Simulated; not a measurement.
# BP monolayer: modes against uniaxial strain along a, the zigzag direction, with the width clamped, part 3 of 3

Aim: how do the optical modes of BP monolayer shift and split under this strain?

DFT LDA, scalar-relativistic, plane waves, PAW; PAW set soft_1.

So far, highest optical mode at the zone centre (no LO-TO term) (cm⁻¹): step 4 (modes at rest) 981; step 6 (strain 5 %) 913.

**7. Relaxation of a member: uniaxial strain of -3 % along a, the zigzag direction, with the width clamped**

The cell takes a uniaxial strain of -3 % along a, the zigzag direction, with the width clamped. The cell is held, and the atoms relax in it.

Input file input.yaml:

```yaml
crystal:
  lattice:
    - [3.0837028154, 0.0, 0.0]
    - [-1.5418514077, 2.753159769, 0.0]
    - [0.0, 0.0, 23.8]
  atoms:
    - { symbol: B, position: [0.33426734, 0.6685346801, 0.4201680672] }
    - { symbol: P, position: [0.66573266, 0.3314653199, 0.4201680672] }
  periodic: [true, true, false]
kpoints:
  mp_grid: { grid: [12, 12, 1] }
hamiltonian:
  xc: lda
  pseudopotentials: { kind: paw, paw: { folder: soft_1 }, xc_functional: pbe }
scf:
  occupations: { method: gaussian, width: 0.02 }
output:
  forces: true
  stress: true
  eigenvalues: true
relax:
  adjacent_minimum: "off"
  f_tol: 0.001
  max_steps: 60
```

The run is started by

```sh
$ dft run input.yaml --threads 4 --pin off --max-ram 16384MiB --backend cpu --events-out ev --progress --plain --runs-dir out
```

Numbers of over 12 decimals in the logs are rounded to 6 here.

Log:

```text
[...]
Crystal: 2 atoms, lattice volume = 202.060 Å³
Basis set: ecut = 420 eV, 3935 PW (Γ)
Bands: 8, of which v1, the nominal top of the filled ones, is band 4 counted from 1 (3 counted from 0)
Symmetry: 4 space group operations
[...]
k-points: 43 of 144 (time reversal used)
[...]
° read free of the cell's end (the report's vacuum.weakly_bound_levels)
--- Relaxed structure (5 steps of the walk, 5 accepted, 0 SCFs on fresh bases) ---
  F+E_penalty+E_count = -875.54731510 eV   max|allowed force component| = 1.519e-4 eV/Å
  cell:  # Å, volume = 202.0603 Å³
    - [3.0837028154, 0.0, 0.0]
    - [-1.5418514077, 2.753159769, 0.0]
    - [0.0, 0.0, 23.8]
  atoms:
    - { symbol: B, position: [0.334773, 0.669546, 0.420168] }
    - { symbol: P, position: [0.665227, 0.330454, 0.420168] }
[key lines of the parts left out:]
SCF converged after 3 iterations
Free energy (F): -875.547315 eV
Fermi energy:    -4.807446 eV
P = ½ c Tr σ = 3.1764 N/m
```

Elapsed: 11 s, on 4 threads of Arm Neoverse V1, shared host; peak memory 0.51 GiB.

The steps of the relaxation:

```tsv
step	energy less that of the first step (eV)	largest force component (eV/Å)
1	0.0000	0.1737
2	-0.0003	0.1020
3	-0.0005	0.0043
4	-0.0005	0.0042
5	-0.0005	0.0002
```

The run keeps the 4 symmetry operations that it works with, so distortions that break them were not tested.

This step gave:

* gap on the k-mesh: 0.7667 eV
* area per atom: 4.245 Å²

The largest force component left is 0.16 meV/Å.

**8. Modes of this member: uniaxial strain of -3 % along a, the zigzag direction, with the width clamped**

The zone-centre modes follow for uniaxial strain of -3 % along a, the zigzag direction, with the width clamped.

input.yaml, the sections that differ from step 7:

```yaml
crystal:
  lattice:
    - [3.0837028154, 0.0, 0.0]
    - [-1.5418514077, 2.753159769, 0.0]
    - [0.0, 0.0, 23.8]
  atoms:
    - { symbol: B, position: [0.3347731898, 0.6695463795, 0.4201680672] }
    - { symbol: P, position: [0.6652268102, 0.3304536205, 0.4201680672] }
  periodic: [true, true, false]
scf:
  occupations: { method: fixed }
output:
  eigenvalues: true
phonons:
  method: dfpt
# kpoints, hamiltonian: as in step 7
# relax: removed
```

Log:

```text
[...]
Crystal: 2 atoms, lattice volume = 202.060 Å³
Basis set: ecut = 420 eV, 3935 PW (Γ), exchange–correlation on 48×48×320 points (8 copies of the dense FFT grid, shifted against one another)
Bands: 8, of which v1, the nominal top of the filled ones, is band 4 counted from 1 (3 counted from 0)
Symmetry: 4 space group operations
[...]
E sigma→0 (E₀):  -875.547290 eV
Fermi energy:    -5.190834 eV
[...]
--- Band table (eV; the first three rows and the last of 43) ---
[...]
° read free of the cell's end (the report's vacuum.weakly_bound_levels)
[...]
ASR residual: 1.399e-4 → 0.000e0 eV/Å²; symmetrization residual: 7.075e-7 eV/Å²
[...]
ASR residual per site (eV/Å²): 1.40e-4 6.57e-5
  Γ frequencies (cm⁻¹): 0.00 0.00 0.00 298.79 1031.97 1041.39
[...]
[key lines of the parts left out:]
SCF converged after 10 iterations
Free energy (F): -875.547290 eV
```

Elapsed: 11 s, on 4 threads; peak memory 0.55 GiB; 41 s of CPU time.

Numbers from this step:

- sum-rule residual before enforcement: 1.40e-4 eV/Å²
- highest optical mode at the zone centre (no LO-TO term): 1041 cm⁻¹
- lowest optical zone-centre mode: 298.8 cm⁻¹

Without the LO-TO term. Patterns of degenerate modes are one choice out of their space. The modes at Γ (shares of kinetic energy by element, %):

```tsv
mode	frequency (cm⁻¹)	symmetry	B %	P %
1	0.0	acoustic	26	74
2	0.0	acoustic	26	74
3	0.0	acoustic	26	74
4	298.8	B1	74	26
5	1032.0	A1	74	26
6	1041.4	B2	74	26
```

The lowest optical mode is real, 299 cm⁻¹, and the highest lies at 1041.4 cm⁻¹.

Between step 4 and this run (strain -3 %) the value for the highest optical mode at the zone centre (no LO-TO term) moves from 981 cm⁻¹ to 1041 cm⁻¹ (+6 %).

**9. The series together**

The members are set side by side, also those not shown above.

Energies are extrapolated to zero smearing, and E0 is that at rest; the cell is clamped and the atoms are relaxed. State of the crystal along the series:

```tsv
strain (%)	E - E0 (meV/atom)	gap on mesh (eV)
-3	19.52	0.7667
-2	8.54	0.7763
-1	2.102	0.7888
0	0	0.8041
1	2.034	0.8221
2	8.005	0.8427
3	17.71	0.8657
4	30.97	0.8912
5	47.58	0.9189
```

Optical modes are counted from below at rest and tracked from member to member by their patterns, and modes that stay within 0.3 cm⁻¹ of each other stand once; labels, where given, are those at rest, then, where named, those of the strained cell; the cell is clamped and the atoms are relaxed. Optical modes along the series:

```tsv
strain (%)	optical mode 1 A2'' (cm⁻¹)	optical mode 2 E' single part (cm⁻¹)	optical mode 3 E' to A1 single part (cm⁻¹)
-3	298.8	1041	1032
-2	305.6	1022	1014
-1	311.7	1002	997.1
0	317.1	981	981
1	321.9	959.9	965.8
2	326	938.2	951.5
3	329.5	916.2	937.9
4	332.3	893.8	925.2
5	334.6	871.1	913.3
```

Value and slope at zero strain of a cubic (a lower polynomial where under five rows exist) through the rows within 2 % of rest. Slopes at rest:

```tsv
mode	frequency (cm⁻¹)	shift per percent of strain (cm⁻¹)
optical mode 1 A2''	317.1	5.08
optical mode 2 E' single part	981	-20.92
optical mode 3 E' to A1 single part	981	-15.65
```

**10. Summary of results**

| Quantity | Value |
| --- | --- |
| members | 9 |
| highest optical mode at the zone centre (no LO-TO term), at rest | 981.0 cm⁻¹ |
| optical mode 1 A2'', shift per percent | 5.08 cm⁻¹ |
| optical mode 2 E' single part, shift per percent | -20.92 cm⁻¹ |
| optical mode 3 E' to A1 single part, shift per percent | -15.65 cm⁻¹ |

In words: The strain lowers the symmetry: the level at 981.0 cm⁻¹ splits, into 871.1 and 913.3 cm⁻¹ at +5 %. The fastest shift in the table of slopes is -20.9 cm⁻¹ for each percent (optical mode 2 E' single part). The width is clamped, so the contraction across the strain that a free sheet shows is left out. These are harmonic frequencies at zero temperature: anharmonic shifts, linewidths and thermal expansion are left out. The starting cell was built on a prototype and not taken from a measurement. The PAW files were made for PBE; the program adapts parts of them to the functional of the run, but their partial waves stay those of PBE, an approximation that was not tested in this session. Only the zone centre was solved, so an instability at another wavevector cannot show here. In a sheet the LO-TO splitting vanishes at the zone centre, so no such term is missing here.

[Logs are printed without paths, hosts, clocks, repeated set-up lines and the standing remarks that a program may print on its own settings, such as how far it seeks lower states.]

[Hosts, paths, dates, database ids (printed as entryN), source tags and the programs' standing remarks are cut or masked in the printed files.]
